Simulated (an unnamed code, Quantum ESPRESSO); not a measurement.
# 1T-SiS2, 1 layer: biaxial strain by an ASE script, part 2 of 2

Aim: band edges, gap and stiffness of 1T-SiS2, 1 layer under biaxial strain.

Quantum ESPRESSO 7.5; plane-wave DFT, PBE, GBRV ultrasoft pseudopotentials; geometry by the unnamed code with PAW datasets.

So far: The structure; Geometry from the unnamed code.

### 3. The script

Under ESM bc1 levels count from the vacuum, or from the mean of the two vacuum levels where the sheet has a dipole, so band edges at unlike strains can be compared.

Level of this step: plane-wave DFT, PBE, GBRV ultrasoft pseudopotentials (Quantum ESPRESSO 7.5).

run.py

```python
import json
import numpy as np
from ase import Atoms
from ase.calculators.espresso import Espresso, EspressoProfile

profile = EspressoProfile(command='mpirun -n 2 pw.x -nk 2', pseudo_dir='../pseudo')
pseudopotentials = {'S': 's_pbe_v1.4.uspp.F.UPF', 'Si': 'si_pbe_v1.uspp.F.UPF'}
system = {'ecutwfc': 40, 'ecutrho': 200, 'occupations': 'smearing', 'smearing': 'fd', 'degauss': 0.002}


def calculator(name, kpts, **extra):
    data = dict(control=dict(tprnfor=True, verbosity='high', disk_io='none'),
                system=system | extra,
                electrons=dict(conv_thr=1e-09, mixing_beta=0.4, mixing_mode='plain',
                               electron_maxstep=100))
    return Espresso(profile=profile, directory=name, pseudopotentials=pseudopotentials, kpts=kpts, input_data=data)


def centre(atoms):
    z = atoms.positions[:, 2]
    atoms.positions[:, 2] -= (z.max() + z.min()) / 2  # ESM wants the slab about z = 0
    return atoms

sheet = Atoms(
    ['S', 'Si', 'S'],
    scaled_positions=[
        [0.6666666667, 0.3333333333, 0.4211448129],
        [0.0000000000, 0.0000000000, 0.4999999858],
        [0.3333333333, 0.6666666667, 0.5788552013]],
    cell=[
        [3.300119626697, 0.000000000000, 0.000000000000],
        [-1.650059813348, 2.857987432247, 0.000000000000],
        [0.000000000000, 0.000000000000, 16.788854382000]],
    pbc=True)

rows = []
for strain in [-0.03, -0.015, 0.0, 0.015, 0.03]:
    atoms = sheet.copy()
    atoms.set_cell(sheet.cell.array * [[1 + strain], [1 + strain], [1]], scale_atoms=True)
    atoms = centre(atoms)
    atoms.calc = calculator(f's{strain:+.3f}', (12, 12, 1), assume_isolated='esm', esm_bc='bc1', nbnd=12)
    energy = atoms.get_potential_energy()
    levels = np.array([atoms.calc.get_eigenvalues(kpt=i) for i in range(len(atoms.calc.get_ibz_k_points()))])
    top, bottom = levels[:, 7].max(), levels[:, 8].min()
    direct = (levels[:, 8] - levels[:, 7]).min()
    rows.append([strain, energy, top, bottom, direct])
    print(f'strain {strain:+.3f}: E = {energy:.5f} eV, valence top {top:.3f}, conduction bottom {bottom:.3f}, '
          f'gap {bottom - top:.3f}, least direct gap {direct:.3f} eV')

x, energy, top, bottom, direct = np.array(rows).T
area = np.linalg.norm(np.cross(*sheet.cell[:2]))
stiffness = np.polyfit(x, energy, 2)[0] / area * 16.0218  # C11 + C12, heights clamped
print(f'valence and conduction edges move by {np.polyfit(x, top, 1)[0]:.2f} and {np.polyfit(x, bottom, 1)[0]:.2f} eV per unit biaxial strain')
print(f'C11 + C12 with clamped heights: {stiffness:.1f} N/m')
json.dump(dict(rows=rows, stiffness=stiffness), open('result.json', 'w'))
```

The run is started by

```
$ OMP_NUM_THREADS=1 python run.py
```

What it wrote:

```text
strain -0.030: E = -787.88633 eV, valence top -6.200, conduction bottom -4.831, gap 1.370, least direct gap 2.087 eV
strain -0.015: E = -787.95266 eV, valence top -6.350, conduction bottom -4.957, gap 1.394, least direct gap 2.039 eV
strain +0.000: E = -787.97337 eV, valence top -6.485, conduction bottom -5.073, gap 1.412, least direct gap 1.992 eV
strain +0.015: E = -787.95400 eV, valence top -6.605, conduction bottom -5.179, gap 1.426, least direct gap 1.944 eV
strain +0.030: E = -787.89892 eV, valence top -6.712, conduction bottom -5.277, gap 1.436, least direct gap 1.896 eV
valence and conduction edges move by -8.52 and -7.43 eV per unit biaxial strain
C11 + C12 with clamped heights: 152.6 N/m
```

The input that ASE wrote for the first run, and its log:

```
&CONTROL
   verbosity        = 'high'
   tprnfor          = .true.
   disk_io          = 'none'
   pseudo_dir       = '../pseudo'
/
&SYSTEM
   nbnd             = 12
   ecutwfc          = 40
   ecutrho          = 200
   occupations      = 'smearing'
   degauss          = 0.002
   smearing         = 'fd'
   assume_isolated  = 'esm'
   esm_bc           = 'bc1'
   ntyp             = 2
   nat              = 3
   ibrav            = 0
/
&ELECTRONS
   electron_maxstep = 100
   conv_thr         = 1e-09
   mixing_mode      = 'plain'
   mixing_beta      = 0.4
/
&IONS
/
&CELL
/
&FCP
/
&RISM
/
ATOMIC_SPECIES
S 32.06 s_pbe_v1.4.uspp.F.UPF
Si 28.085 si_pbe_v1.uspp.F.UPF

K_POINTS automatic
12 12 1  0 0 0

CELL_PARAMETERS angstrom
3.20111603789609 0.00000000000000 0.00000000000000
-1.60055801894756 2.77224780927959 0.00000000000000
0.00000000000000 0.00000000000000 16.78885438200000

ATOMIC_POSITIONS angstrom
S 1.6005580191 0.9240826030 -1.3238883727  
Si 0.0000000000 0.0000000000 -0.0000003576  
S -0.0000000002 1.8481652063 1.3238883727
```

```text
Program PWSCF v.7.5 starts
[citation notice left out]

     Parallel version (MPI & OpenMP), running on       2 processor cores
     Number of MPI processes:                 2
     Threads/MPI process:                     1

     MPI processes distributed on     1 nodes
[... 1 line left out ...]

Warning: card &CELL ignored
Warning: card &FCP ignored
Warning: card &RISM ignored

     Current dimensions of program PWSCF are:
     Max number of different atomic species (ntypx) = 10
     Max number of k-points (npk) =  40000
     Max angular momentum in pseudopotentials (lmaxx) =  4
     Message from routine setup:
     using ibrav=0 with symmetry is DISCOURAGED, use correct ibrav instead

     K-points division:     npool     =       2
     Subspace diagonalization in iterative solution of the eigenvalue problem:
     a serial algorithm will be used

     G-vector sticks info
     --------------------
     sticks:   dense  smooth     PW     G-vecs:    dense   smooth      PW
     Sum         511     409    121                48065    34327    5867

     Using Slab Decomposition

     bravais-lattice index     =            0
     lattice parameter (alat)  =       6.0492  a.u.
     unit-cell volume          =    1005.4284 (a.u.)^3
     number of atoms/cell      =            3
     number of atomic types    =            2
     number of electrons       =        16.00
     number of Kohn-Sham states=           12
     kinetic-energy cutoff     =      40.0000  Ry
     charge density cutoff     =     200.0000  Ry
     scf convergence threshold =      1.0E-09
     mixing beta               =       0.4000
     number of iterations used =            8  plain     mixing
     Exchange-correlation= SLA  PW   PBE  PBE
                           (   1   4   3   4   0   0   0)

     Effective Screening Medium Method
     =================================
     Boundary Conditions: Vacuum-Slab-Vacuum
     total charge in unit cell        =   0.0000
     grid points for fit at edges     =        4

[... 10 lines left out ...]
     PseudoPot. # 1 for S  read from file:
     ../pseudo/s_pbe_v1.4.uspp.F.UPF
     Pseudo is Ultrasoft + core correction, Zval =  6.0
     Generated by new atomic code, or converted to UPF format
     Using radial grid of  907 points,  6 beta functions with:
                l(1) =   0
                l(2) =   0
                l(3) =   1
                l(4) =   1
                l(5) =   2
                l(6) =   2
     Q(r) pseudized with  8 coefficients,  rinner =    1.300   1.300   1.300
                                                       1.300   1.300

     PseudoPot. # 2 for Si read from file:
     ../pseudo/si_pbe_v1.uspp.F.UPF
     Pseudo is Ultrasoft + core correction, Zval =  4.0
     Generated by new atomic code, or converted to UPF format
     Using radial grid of  899 points,  6 beta functions with:
                l(1) =   0
                l(2) =   0
[... 472 lines left out ...]

     negative rho (up, down):  3.051E-04 0.000E+00

[... 1 line left out ...]

     End of self-consistent calculation

          k = 0.0000 0.0000 0.0000 (  4227 PWs)   bands (ev):

   -22.0944 -19.3624 -12.0738  -7.7661  -6.6240  -6.6240  -6.4991  -6.4991
    -1.7303  -1.2930  -0.8226  -0.8226

     occupation numbers
     1.0000   1.0000   1.0000   1.0000   1.0000   1.0000   1.0000   1.0000
     0.0000   0.0000   0.0000   0.0000

[... 108 lines left out ...]

     the Fermi energy is    -5.4520 ev

!    total energy              =     -57.90858257 Ry
     estimated scf accuracy    <          4.9E-11 Ry
     smearing contrib. (-TS)   =      -0.00000000 Ry
     internal energy E=F+TS    =     -57.90858257 Ry

     The total energy is F=E-TS. E is the sum of the following terms:
     one-electron contribution =     290.32264116 Ry
     hartree contribution      =    -144.22938272 Ry
     xc contribution           =     -21.44340232 Ry
     ewald contribution        =    -182.55843869 Ry

     convergence has been achieved in  14 iterations

     negative rho (up, down):  3.051E-04 0.000E+00

     Forces acting on atoms (cartesian axes, Ry/au):

     atom    1 type  1   force =    -0.00000000   -0.00000000   -0.01487858
     atom    2 type  2   force =     0.00000000    0.00000000    0.00000000
     atom    3 type  1   force =    -0.00000000   -0.00000000    0.01487858
     The non-local contrib.  to forces
     atom    1 type  1   force =     0.00000000    0.00000000    0.19448617
     atom    2 type  2   force =     0.00000000    0.00000000    0.00000000
     atom    3 type  1   force =     0.00000000   -0.00000000   -0.19448617
     The ionic contribution  to forces
     atom    1 type  1   force =    -0.00000000    0.00000000  -22.49989865
     atom    2 type  2   force =    -0.00000000    0.00000000   -0.00000170
     atom    3 type  1   force =     0.00000000   -0.00000000   22.49990034
     The local contribution  to forces
     atom    1 type  1   force =    -0.00000000    0.00000000   22.30015946
     atom    2 type  2   force =    -0.00000000   -0.00000000    0.00000533
     atom    3 type  1   force =     0.00000000   -0.00000000  -22.30015460
     The core correction contribution to forces
     atom    1 type  1   force =     0.00000000   -0.00000000   -0.00961988
     atom    2 type  2   force =     0.00000000   -0.00000000   -0.00000014
     atom    3 type  1   force =    -0.00000000    0.00000000    0.00961988
     The Hubbard contrib.    to forces
     atom    1 type  1   force =     0.00000000    0.00000000    0.00000000
     atom    2 type  2   force =     0.00000000    0.00000000    0.00000000
     atom    3 type  1   force =     0.00000000    0.00000000    0.00000000
     The SCF correction term to forces
     atom    1 type  1   force =    -0.00000000    0.00000000   -0.00000241
     atom    2 type  2   force =    -0.00000000   -0.00000000    0.00000000
     atom    3 type  1   force =     0.00000000   -0.00000000    0.00000241

     Total force =     0.021041     Total SCF correction =     0.000003
     Message from routine punch:
     Nothing written, as per user request (disk_io='none')

[... 1 line left out ...]

[... 1 line left out ...]

[... 1 line left out ...]

[... 3 lines left out ...]

[... 1 line left out ...]

[... 2 lines left out ...]

[... 1 line left out ...]

[... 1 line left out ...]

=------------------------------------------------------------------------------=
   JOB DONE.
=------------------------------------------------------------------------------=
```

This step gave:

| Property | Result |
| --- | --- |
| biaxial stiffness | 152.6 N/m |

Band edge from the vacuum level against biaxial strain:

| biaxial strain (%) | valence top (eV) | conduction bottom (eV) |
| --- | --- | --- |
| -3.00 | -6.20 | -4.83 |
| -1.50 | -6.35 | -4.96 |
| 0.00 | -6.49 | -5.07 |
| 1.50 | -6.61 | -5.18 |
| 3.00 | -6.71 | -5.28 |

Table of gap by biaxial strain:

| biaxial strain (%) | on the mesh (eV) | least direct (eV) |
| --- | --- | --- |
| -3.00 | 1.37 | 2.09 |
| -1.50 | 1.39 | 2.04 |
| 0.00 | 1.41 | 1.99 |
| 1.50 | 1.43 | 1.94 |
| 3.00 | 1.44 | 1.90 |

Table of energy over the lowest by biaxial strain:

| biaxial strain (%) | energy over the lowest (meV) |
| --- | --- |
| -3.00 | 87.0 |
| -1.50 | 20.7 |
| 0.00 | 0 |
| 1.50 | 19.4 |
| 3.00 | 74.5 |

### 4. The script: LDA, GBRV ultrasoft

Level of this step: plane-wave DFT, LDA, GBRV ultrasoft pseudopotentials (Quantum ESPRESSO 7.5).

run.py is the input of step 3 with these lines changed:

```diff
@@ -6,3 +6,3 @@
 profile = EspressoProfile(command='mpirun -n 2 pw.x -nk 2', pseudo_dir='../pseudo')
-pseudopotentials = {'S': 's_pbe_v1.4.uspp.F.UPF', 'Si': 'si_pbe_v1.uspp.F.UPF'}
+pseudopotentials = {'S': 's_lda_v1.4.uspp.F.UPF', 'Si': 'si_lda_v1.uspp.F.UPF'}
 system = {'ecutwfc': 40, 'ecutrho': 200, 'occupations': 'smearing', 'smearing': 'fd', 'degauss': 0.002}
```

The run is started by

```
$ OMP_NUM_THREADS=1 python run.py
```

What it wrote:

```text
strain -0.030: E = -788.37502 eV, valence top -6.402, conduction bottom -5.181, gap 1.221, least direct gap 1.943 eV
strain -0.015: E = -788.38821 eV, valence top -6.550, conduction bottom -5.306, gap 1.243, least direct gap 1.894 eV
strain +0.000: E = -788.35825 eV, valence top -6.681, conduction bottom -5.420, gap 1.261, least direct gap 1.846 eV
strain +0.015: E = -788.29014 eV, valence top -6.799, conduction bottom -5.525, gap 1.274, least direct gap 1.798 eV
strain +0.030: E = -788.18840 eV, valence top -6.904, conduction bottom -5.620, gap 1.284, least direct gap 1.751 eV
valence and conduction edges move by -8.35 and -7.31 eV per unit biaxial strain
C11 + C12 with clamped heights: 144.5 N/m
```

This step gave:

- biaxial stiffness: 144.5 N/m

The band edge from the vacuum level by biaxial strain:

| biaxial strain (%) | valence top (eV) | conduction bottom (eV) |
| --- | --- | --- |
| -3.00 | -6.40 | -5.18 |
| -1.50 | -6.55 | -5.31 |
| 0.00 | -6.68 | -5.42 |
| 1.50 | -6.80 | -5.52 |
| 3.00 | -6.90 | -5.62 |

The gap by biaxial strain:

| biaxial strain (%) | on the mesh (eV) | least direct (eV) |
| --- | --- | --- |
| -3.00 | 1.22 | 1.94 |
| -1.50 | 1.24 | 1.89 |
| 0.00 | 1.26 | 1.85 |
| 1.50 | 1.27 | 1.80 |
| 3.00 | 1.28 | 1.75 |

Energy over the lowest against biaxial strain:

| biaxial strain (%) | energy over the lowest (meV) |
| --- | --- |
| -3.00 | 13.2 |
| -1.50 | 0 |
| 0.00 | 30.0 |
| 1.50 | 98.1 |
| 3.00 | 200 |

### 5. Running the series, with ecutwfc = 10

One more run, with a changed input.

Level of this step: plane-wave DFT, PBE, GBRV ultrasoft pseudopotentials (Quantum ESPRESSO 7.5).

run.py is the input of step 3 with these lines changed:

```diff
@@ -7,3 +7,3 @@
 pseudopotentials = {'S': 's_pbe_v1.4.uspp.F.UPF', 'Si': 'si_pbe_v1.uspp.F.UPF'}
-system = {'ecutwfc': 40, 'ecutrho': 200, 'occupations': 'smearing', 'smearing': 'fd', 'degauss': 0.002}
+system = {'ecutwfc': 10, 'ecutrho': 200, 'occupations': 'smearing', 'smearing': 'fd', 'degauss': 0.002}
 
@@ -14,3 +14,3 @@
                 electrons=dict(conv_thr=1e-09, mixing_beta=0.4, mixing_mode='plain',
-                               electron_maxstep=100))
+                               electron_maxstep=60))
     return Espresso(profile=profile, directory=name, pseudopotentials=pseudopotentials, kpts=kpts, input_data=data)
@@ -36,3 +36,3 @@
 rows = []
-for strain in [-0.03, -0.015, 0.0, 0.015, 0.03]:
+for strain in [-0.03, -0.015, 0.0]:
     atoms = sheet.copy()
```

The run is started by

```
$ OMP_NUM_THREADS=1 python run.py
```

What it wrote:

```text
strain -0.030: E = -785.48521 eV, valence top -6.273, conduction bottom -4.731, gap 1.543, least direct gap 2.294 eV
strain -0.015: E = -785.60049 eV, valence top -6.452, conduction bottom -4.875, gap 1.577, least direct gap 2.233 eV
strain +0.000: E = -785.66482 eV, valence top -6.621, conduction bottom -5.004, gap 1.617, least direct gap 2.172 eV
valence and conduction edges move by -11.59 and -9.11 eV per unit biaxial strain
C11 + C12 with clamped heights: 192.3 N/m
```

The run finished, but its numbers are not taken as the system's. The fault: a cutoff far too low.

Beside the run it was changed from:

| quantity | this run | unchanged run | difference |
| --- | --- | --- | --- |
| biaxial stiffness (N/m) | 192.3 | 152.6 | 40 |
| SCF iterations | 47 | 125 |  |

The changed run covers the first three points of the series alone, which enters its fits.

The physical values in this table move by up to 26 %.

### 6. By hand

Under equal strain ε in the plane, E = A (C11 + C12) ε². From the points at ±1.5 %: d²E/dε² = (20.72 + 19.38 − 2 × 0.00) meV / 0.015² = 178 eV, and 178/(2 × 9.432 Å²) × 16.02 = 151 N/m.

### 7. Results

| Property | Result |
| --- | --- |
| C11 + C12, heights clamped, PBE, GBRV ultrasoft | 153 N/m |
| gap on the mesh at zero strain, PBE, GBRV ultrasoft | 1.41 eV |
| valence top below the vacuum at zero strain, PBE, GBRV ultrasoft | 6.49 eV |
| shift of the valence top per unit biaxial strain, PBE, GBRV ultrasoft | -8.5 eV |
| shift of the conduction bottom per unit biaxial strain, PBE, GBRV ultrasoft | -7.4 eV |
| C11 + C12, heights clamped, LDA, GBRV ultrasoft | 145 N/m |
| gap on the mesh at zero strain, LDA, GBRV ultrasoft | 1.26 eV |
| valence top below the vacuum at zero strain, LDA, GBRV ultrasoft | 6.68 eV |
| shift of the valence top per unit biaxial strain, LDA, GBRV ultrasoft | -8.4 eV |
| shift of the conduction bottom per unit biaxial strain, LDA, GBRV ultrasoft | -7.3 eV |

**Reading.** The sheet's biaxial stiffness comes to 153 N/m and its gap at zero strain to 1.41 eV (PBE, GBRV ultrasoft). From −3 % to +3 % the gap on the mesh goes from 1.37 to 1.44 eV; it is indirect at every strain. Heights are clamped under strain, which makes a sheet with several atomic planes too stiff. Zero strain is the PBE cell; under LDA the energy is lowest near -1.8 %, so its stiffness is taken away from its own minimum. Semilocal gaps are too small.

[Logs are printed without paths, hosts, clocks, repeated set-up lines and the standing remarks that a program may print on its own settings, such as how far it seeks lower states.]

[Hosts, paths, dates, database ids (printed as entryN), source tags and the programs' standing remarks are cut or masked in the printed files.]

[Maps of the electrostatic potential energy from the unnamed code leave out the sawtooth potential of an applied field or a dipole correction, so their vacuum need not be flat; planar profiles and work functions include it.]
